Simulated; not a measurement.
## What SrSe4S (built on the sites of a database entry of SrSO4) distorts into

Aim: this structure of SrSe4S (built on the sites of a database entry of SrSO4) is to be tested for unstable modes, and one is followed downhill.

Calculated with an electronic-structure code; DFT PBE, scalar-relativistic, plane waves, norm-conserving pseudopotentials.

The structure was built from a prototype and need not be the compound's stable phase.

### 1. Set-up

The structure is cubic, space group F-43m (No. 216). Conventional cell: a = 9.519 Å, b = 9.519 Å, c = 9.519 Å, α = 90.00°, β = 90.00°, γ = 90.00°. Sr has 12 Se at 3.92 Å nearest. Nearest to S lie 4 Se at 2.26 Å. Se has 1 S at 2.26 Å and 3 Sr at 3.92 Å nearest. Farther neighbours and most contacts between anions are not listed.

### 2. Linear response at the zone centre

The cell comes from relaxations at this level that are not shown. The zone centre is the only wavevector solved here; it holds the modes that light can see, as far as symmetry allows. No field response is asked, since the mesh shows no gap.

input.yaml

```yaml
crystal:
  lattice:
    - [0.0, 4.7595965469, 4.7595965469]
    - [4.7595965469, 0.0, 4.7595965469]
    - [4.7595965469, 4.7595965469, 0.0]
  atoms:
    - { symbol: Sr, position: [0.5, 0.5, 0.5] }
    - { symbol: S, position: [0.0, 0.0, 0.0] }
    - { symbol: Se, position: [0.8628027836, 0.8628027836, 0.8628027836] }
    - { symbol: Se, position: [0.4115916491, 0.8628027836, 0.8628027836] }
    - { symbol: Se, position: [0.8628027836, 0.4115916491, 0.8628027836] }
    - { symbol: Se, position: [0.8628027836, 0.8628027836, 0.4115916491] }
kpoints:
  mp_grid: { grid: [8, 8, 8] }
hamiltonian:
  xc: pbe
  pseudopotentials: { kind: nc }
scf:
  occupations: { method: methfessel_paxton, width: 0.2 }
output:
  eigenvalues: true
phonons:
  method: dfpt
```

Launch:

```console
> dft run input.yaml --threads 8 --pin off --max-ram 14336MiB --backend cpu --events-out ev --progress --plain --runs-dir out
```

Numbers of over 12 decimals in the logs are rounded to 6 here.

Output:

```text
Engine: dft, x86_64-unknown-linux-gnu
Pseudopotentials: kind: nc
Pseudopotential: Sr, nc, valence charge 10, recommended cutoff 925.187132 eV (normal), Sr.nc.paw (PseudoDojo's, or run here from an input of PseudoDojo's: the run reads no file of this project's for it)
Pseudopotential: S, nc, valence charge 6, recommended cutoff 770 eV (normal), S.nc.paw (PseudoDojo's, or run here from an input of PseudoDojo's: the run reads no file of this project's for it)
Pseudopotential: Se, nc, valence charge 16, recommended cutoff 1170.089609 eV (normal), Se.nc.paw
Functional definition: PBE
  parameter kappa = 0.804
  parameter beta = 0.066725
  exchange = pbe_x(kappa = kappa, mu = beta*pi^2/3)
  correlation = pbe_c(beta = beta)
Crystal: 6 atoms, lattice volume = 215.646 Å³
Basis set: ecut = 1170.089609 eV, 19603 PW (Γ), exchange–correlation on 160×160×160 points (8 copies of the dense FFT grid, shifted against one another)
Bands: 48, of which v1, the nominal top of the filled ones, is band 40 counted from 1 (39 counted from 0)
Symmetry: 24 space group operations
k-points: 150 of 512 (irreducible under 2 space group operations, time reversal used)
Non-local potential: Sr, projectors of the file, l = 0: 2, l = 1: 2, l = 2: 2
Non-local potential: S, projectors of the file, l = 0: 2, l = 1: 2, l = 2: 2
Non-local potential: Se, projectors of the file, l = 0: 2, l = 1: 2, l = 2: 2
Initial density: superposition of atomic densities (chi_scale 0.1, normalization cell, long waves kept (reshape's long-wave potential 0.01 eV rms))
Initial wavefunctions: pseudopotential atomic-orbital guess
Functional: x = pbe(κ = 0.804, μ = 0.219515), c = pbe(β = 0.066725)
SCF iter   1: F=—  HF=-14429.516452 eV  |F-HF|=—  |Δ(HF+E_count)|=         —  Δρ=3.62e-2  dr2=6.91e0  ethr=3.10e-3  ⟨swp⟩=7.4  Hψ=31462  notcnv=0
preconditioner: auto → LDOS  [metal: Δε(μ)=0.047 eV  Ē_g=7.262 eV  σ=0.200 eV  W_gap=0.20  n_scr=58 (ndim 8)  ℏωp=14.3 eV  f_vac=0.174  D(μ)=3.93/eV (n_scr^D=14)  β→1.0]
SCF iter   2: F=—  HF=-14427.689681 eV  |F-HF|=—  |Δ(HF+E_count)|=    1.83e0  S|Δr|=    0.00e0  Δρ=1.23e-2  dr2=6.70e-1  ethr=3.10e-3  ⟨swp⟩=5.1  Hψ=14318  notcnv=0  defer=273
SCF iter   3: F=—  HF=-14427.562813 eV  |F-HF|=—  |Δ(HF+E_count)|=   1.27e-1  S|Δr|=    0.00e0  Δρ=3.14e-3  dr2=3.83e-2  ethr=8.37e-4  ⟨swp⟩=3.3  Hψ=10349  notcnv=0  defer=345
SCF iter   4: F=—  HF=-14427.554507 eV  |F-HF|=—  |Δ(HF+E_count)|=   8.31e-3  S|Δr|=    0.00e0  Δρ=8.87e-4  dr2=1.46e-3  ethr=4.78e-5  ⟨swp⟩=2.1  Hψ=9885  notcnv=0  defer=343
SCF iter   5: F=—  HF=-14427.554432 eV  |F-HF|=—  |Δ(HF+E_count)|=   7.45e-5  S|Δr|=    0.00e0  Δρ=1.38e-4  dr2=6.78e-5  ethr=1.82e-6  ⟨swp⟩=2.1  Hψ=10265  notcnv=0  defer=343
SCF iter   6: F=—  HF=-14427.554477 eV  |F-HF|=—  |Δ(HF+E_count)|=   4.53e-5  S|Δr|=    0.00e0  Δρ=3.18e-5  dr2=1.35e-6  ethr=8.48e-8  ⟨swp⟩=3.1  Hψ=14014  notcnv=0  defer=343
SCF iter   7: F=—  HF=-14427.555051 eV  |F-HF|=—  |Δ(HF+E_count)|=   5.74e-4  S|Δr|=    0.00e0  Δρ=6.82e-6  dr2=1.42e-7  ethr=1.69e-9  ⟨swp⟩=2.5  Hψ=11758  notcnv=0  defer=343
SCF iter   8: F=—  HF=-14427.555051 eV  |F-HF|=—  |Δ(HF+E_count)|=   3.71e-8  S|Δr|=    0.00e0  Δρ=1.28e-6  dr2=3.01e-9  ethr=1.78e-10  ⟨swp⟩=2.0  Hψ=9907  notcnv=0  defer=343
SCF iter   9: F=—  HF=-14427.555051 eV  |F-HF|=—  |Δ(HF+E_count)|=  2.75e-10  S|Δr|=    0.00e0  Δρ=2.75e-7  dr2=1.24e-10  ethr=3.76e-12  ⟨swp⟩=3.0  Hψ=14751  notcnv=0  defer=343
SCF iter  10: F=-14427.555051 eV  HF=-14427.555051 eV  |F-HF|=1.46e-11  |Δ(HF+E_count)|=  9.09e-12  S|Δr|=    0.00e0  Δρ=3.98e-8  dr2=2.97e-12  ethr=1.00e-12  ⟨swp⟩=20.6  Hψ=53940  notcnv=0
SCF 1 converged in 10 iterations: F = -14427.555051 eV  dr2 = 2.97e-12
DFPT response loops at Γ: preconditioner auto → none (partly filled bands, converged f_vac=0.224); β = 0.50; Broyden in place of MSR1
the run's response loops start from zero, take more passes and end by a threshold: the memory limit or budget leaves too little room for the subspace of the ground state's own states beside the solves, or none could be made (phonons.method)
SCF converged after 10 iterations
Stability not checked: this state was not tested for a lower state beside it, because cold or Methfessel-Paxton smearing, or corrected tetrahedra, fill the levels in a way that the test cannot read (fill_not_monotonic; see scf.lower_state_search)
Free energy (F): -14427.555051 eV
Harris-Foulkes:  -14427.555051 eV  (|F-HF|=1.46e-11)
Internal energy: -14427.548991 eV  (E = F + TS)
E sigma→0 (E₀):  -14427.553536 eV
Entropy (-TS):   -0.006060 eV (-1.010 meV/atom)
Fermi energy:    5.063845 eV
--- Per-component energies (eV) ---
  E_band       = -1884.963948
  E_kinetic    = 8884.768287
  E_local      = -15084.082403  (includes V_loc(G=0)·N_el)
  E_nonlocal   = -4837.884778
  E_hartree    = 5624.661626
  E_xc         = -2945.598043
  E_vxc        = -2097.088164  (∫ρ·V_xc dr)
  E_ewald      = -6069.413681
  E_smearing   = -0.006060  (= −TS)
  E_closure    = -0.000000  (closes the sum)
  Σ components = -14427.555051   (vs F -14427.555051, Δ=0.00e0)
--- Band table (eV; the first three rows and the last of 150) ---
  k-point 0: bands = [... 36 lower, 3.5996, 3.5996, 5.2742, 5.2742, 5.2742, 6.2346, 6.9500, 6.9500, ... 4 higher]
  k-point 1: bands = [... 36 lower, 3.5382, 3.7847, 5.0679, 5.0679, 5.2767, 6.4194, 7.0770, 7.1360, ... 4 higher]
  k-point 2: bands = [... 36 lower, 3.3423, 4.1278, 4.7211, 4.7211, 5.2829, 6.6331, 7.4429, 7.4429, ... 4 higher]
  k-point 149: bands = [... 36 lower, 2.7756, 4.4293, 4.4293, 4.6029, 5.2916, 6.8496, 7.5731, 7.6957, ... 4 higher]
--- Phonons (Γ-DFPT): 3 representative perturbations + reference, on 150 of 512 k-points (Σ response iterations 26) ---
  k mesh reduced under 2 symmetry operations, with k and −k counted as one. Each operation leaves every solved perturbation unchanged. A smaller set is not used because it would not reduce the number of displacements times k-points to solve
  ASR residual: 5.004e-4 → 0.000e0 eV/Å²; symmetrization residual: 1.245e-4 eV/Å²
  ASR residual per site (eV/Å²): 1.09e-5 5.00e-4 1.56e-4 1.56e-4 1.56e-4 1.56e-4
  Γ frequencies (cm⁻¹): -128.68 -128.68 -128.68 -71.87 -71.87 -71.87 0.00 0.00 0.00 40.78 40.78 40.78 46.49 46.49 176.71 299.86 299.86 299.86
  non-analytic LO–TO correction: not included (Born effective charges unavailable; polar crystals: no LO–TO splitting at Γ)
```

Elapsed: 4.1 min, on 8 threads of AMD EPYC 9R45 (Zen 5), shared host; peak memory 14 GiB.

Reading the cycles: dr2 is the Hartree energy of the density residual (eV), the measure of convergence; HF is the Harris–Foulkes estimate of the energy, which meets the free energy F at convergence.

This step gave:

- volume per atom: 35.94 Å³
- gap on the k-mesh: 0 eV
- sum-rule residual before enforcement: 5.00e-4 eV/Å²
- point group: -43m
- highest optical mode at the zone centre (no LO-TO term): 299.9 cm⁻¹
- lowest optical zone-centre mode: -128.7 cm⁻¹

Patterns of degenerate modes are one choice out of their space. The modes at Γ (shares of kinetic energy by element, %) (negative means imaginary):

```csv
mode,frequency (cm⁻¹),symmetry,Sr %,S %,Se %
1,-128.7,T1,0,0,100
2,-128.7,T1,0,0,100
3,-128.7,T1,0,0,100
4,-71.9,T2,63,0,37
5,-71.9,T2,63,0,37
6,-71.9,T2,63,0,37
7,0.0,acoustic,20,7,73
8,0.0,acoustic,20,7,73
9,0.0,acoustic,20,7,73
10,40.8,T2,17,5,78
11,40.8,T2,17,5,78
12,40.8,T2,17,5,78
13,46.5,E,0,0,100
14,46.5,E,0,0,100
15,176.7,A1,0,0,100
16,299.9,T2,0,88,12
17,299.9,T2,0,88,12
18,299.9,T2,0,88,12
```

Displacements in mode 2 (-128.7 cm⁻¹), the largest set to 1:
```
Sr1  0.00  0.00  0.00
S2   0.00  0.00  0.00
Se3  0.44 -0.50  0.06
Se4 -0.44  0.56 -1.00
Se5 -0.50  0.50  1.00
Se6  0.50 -0.56 -0.06
```

Displacements in mode 15 (176.7 cm⁻¹), the largest set to 1:
```
Sr1  0.00  0.00  0.00
S2   0.00  0.00  0.00
Se3  1.00  1.00  1.00
Se4  1.00 -1.00 -1.00
Se5 -1.00  1.00 -1.00
Se6 -1.00 -1.00  1.00
```

Before it was imposed, the acoustic sum rule was missed by 5.0e-4 eV/Å². Small misses are needed for a sound result but don't prove that mesh and cutoff are converged. The lowest optical mode is imaginary, 128.7i cm⁻¹, so the energy falls along it.

### 3. The mode frozen in, largest atomic shift 0 Å

The mode followed lies at Γ with frequency 128.7i cm⁻¹ and is 3-fold degenerate, the softest among the wavevectors solved. At small amplitude the distorted cell has space group no. 146 by a symmetry search on the positions. The undistorted cell that holds it gives the zero of energy on the same k mesh.

Edit input.yaml of step 2 so:

```diff
@@ -20,4 +20,4 @@
 output:
+  forces: true
+  stress: true
   eigenvalues: true
-phonons:
-  method: dfpt
```

Output:

```text
[...]
Crystal: 6 atoms, lattice volume = 215.646 Å³
Basis set: ecut = 1170.089609 eV, 19603 PW (Γ), exchange–correlation on 160×160×160 points (8 copies of the dense FFT grid, shifted against one another)
Bands: 48, of which v1, the nominal top of the filled ones, is band 40 counted from 1 (39 counted from 0)
Symmetry: 24 space group operations
[...]
k-point 0: bands = [... 36 lower, 3.5995, 3.5995, 5.2742, 5.2742, 5.2742, 6.2346, 6.9500, 6.9500, ... 4 higher]
  k-point 1: bands = [... 36 lower, 3.5382, 3.7847, 5.0679, 5.0679, 5.2767, 6.4194, 7.0769, 7.1360, ... 4 higher]
  k-point 2: bands = [... 36 lower, 3.3423, 4.1278, 4.7211, 4.7211, 5.2828, 6.6331, 7.4428, 7.4428, ... 4 higher]
  k-point 28: bands = [... 36 lower, 3.3246, 4.0199, 4.0880, 4.1501, 6.3990, 6.7671, 7.4296, 7.9962, ... 4 higher]
[key lines of the parts left out:]
SCF converged after 8 iterations
Free energy (F): -14427.555051 eV
Fermi energy:    5.063825 eV
P = ⅓ Tr σ = 0.0013 GPa (0.013 kbar)
```

Elapsed: 4.4 s, on 8 threads; peak memory 2.3 GiB.

This step gave:

```yaml
pressure: 0.001276 GPa
energy_from_the_undistorted_cell: 0 meV/atom
```

The run ends at a pressure of 0.00 GPa, with forces up to 4.9e-4 eV/Å.

### 4. The mode frozen in, largest atomic shift 0.6 Å

The atoms are moved along the unstable eigenvector, the largest shift by 0.6 Å, with the cell fixed.

input.yaml, the sections that differ from step 3:

```yaml
crystal:
  lattice:
    - [0.0, 4.7595965469, 4.7595965469]
    - [4.7595965469, 0.0, 4.7595965469]
    - [4.7595965469, 4.7595965469, 0.0]
  atoms:
    - { symbol: Sr, position: [0.5, 0.5, 0.5] }
    - { symbol: S, position: [0.0, 0.0, 0.0] }
    - { symbol: Se, position: [0.8628027836, 0.7736641215, 0.9519414458] }
    - { symbol: Se, position: [0.4115916491, 0.8628027836, 0.8628027836] }
    - { symbol: Se, position: [0.8628027836, 0.4115916491, 0.7736641215] }
    - { symbol: Se, position: [0.8628027836, 0.9519414458, 0.4115916491] }
# kpoints, hamiltonian, scf, output: as in step 3
```

Output:

```text
[...]
Crystal: 6 atoms, lattice volume = 215.646 Å³
Basis set: ecut = 1170.089609 eV, 19603 PW (Γ), exchange–correlation on 160×160×160 points (8 copies of the dense FFT grid, shifted against one another)
Bands: 48, of which v1, the nominal top of the filled ones, is band 40 counted from 1 (39 counted from 0)
Symmetry: 3 space group operations
[...]
k-point 0: bands = [... 36 lower, 3.5543, 3.5543, 4.8140, 4.8140, 4.8299, 6.4629, 6.4644, 6.4644, ... 4 higher]
  k-point 1: bands = [... 36 lower, 3.4946, 3.5720, 4.6433, 4.7867, 4.9563, 6.3621, 6.6464, 6.6852, ... 4 higher]
  k-point 2: bands = [... 36 lower, 3.3655, 3.5505, 4.4372, 4.6779, 5.0920, 6.2840, 6.8908, 7.1388, ... 4 higher]
  k-point 89: bands = [... 36 lower, 2.9374, 3.0229, 4.1453, 4.1453, 5.4814, 6.8494, 6.8494, 7.0455, ... 4 higher]
[key lines of the parts left out:]
SCF converged after 11 iterations
Free energy (F): -14428.389612 eV
Fermi energy:    4.872673 eV
P = ⅓ Tr σ = -2.1748 GPa (-21.748 kbar)
```

Run time: 14 s. Hardware: 8 threads; peak memory 3.4 GiB; 1.8 min of CPU time.

Numbers from this step:

- pressure: -2.175 GPa
- energy from the undistorted cell: -139.9 meV/atom

The energy, extrapolated to zero smearing, is -139.95 meV/atom against the undistorted cell.

The run ends at a pressure of -2.17 GPa, with forces up to 0.62 eV/Å.

### 5. Energy along the mode, all amplitudes (two of the runs are shown above)

An imaginary frequency means negative curvature, so the energy should fall and then rise again as anharmonic terms take over.

This step gave:

* depth at the lowest point sampled: 139.9 meV/atom
* largest atomic shift at that point: 0.6 Å

The energy from the parent by largest atomic shift:

```csv
largest atomic shift (Å),energy from the parent (meV/atom)
0.000,0
0.040,-2.00
0.080,-7.57
0.140,-20.7
0.220,-43.7
0.320,-75.8
0.450,-113
0.600,-140
```

Displacement at unit largest shift by atom:

```csv
atom,x (Å),y (Å),z (Å),size
Sr1,0.000,0.000,0.000,0.000
S2,0.000,0.000,0.000,0.000
Se3,0.000,0.707,-0.707,1.000
Se4,0.000,0.000,0.000,0.000
Se5,-0.707,-0.707,0.000,1.000
Se6,0.707,0.000,0.707,1.000
```

The lowest of the steps tried is the last one, at 0.6 Å, 140 meV/atom below the parent; the bottom of the well need not coincide with a step.

[end of part 1 of 3]

[Logs are printed without paths, hosts, clocks, repeated set-up lines and the standing remarks that a program may print on its own settings, such as how far it seeks lower states.]

[Hosts, paths, dates, database ids (printed as entryN), source tags and the programs' standing remarks are cut or masked in the printed files.]
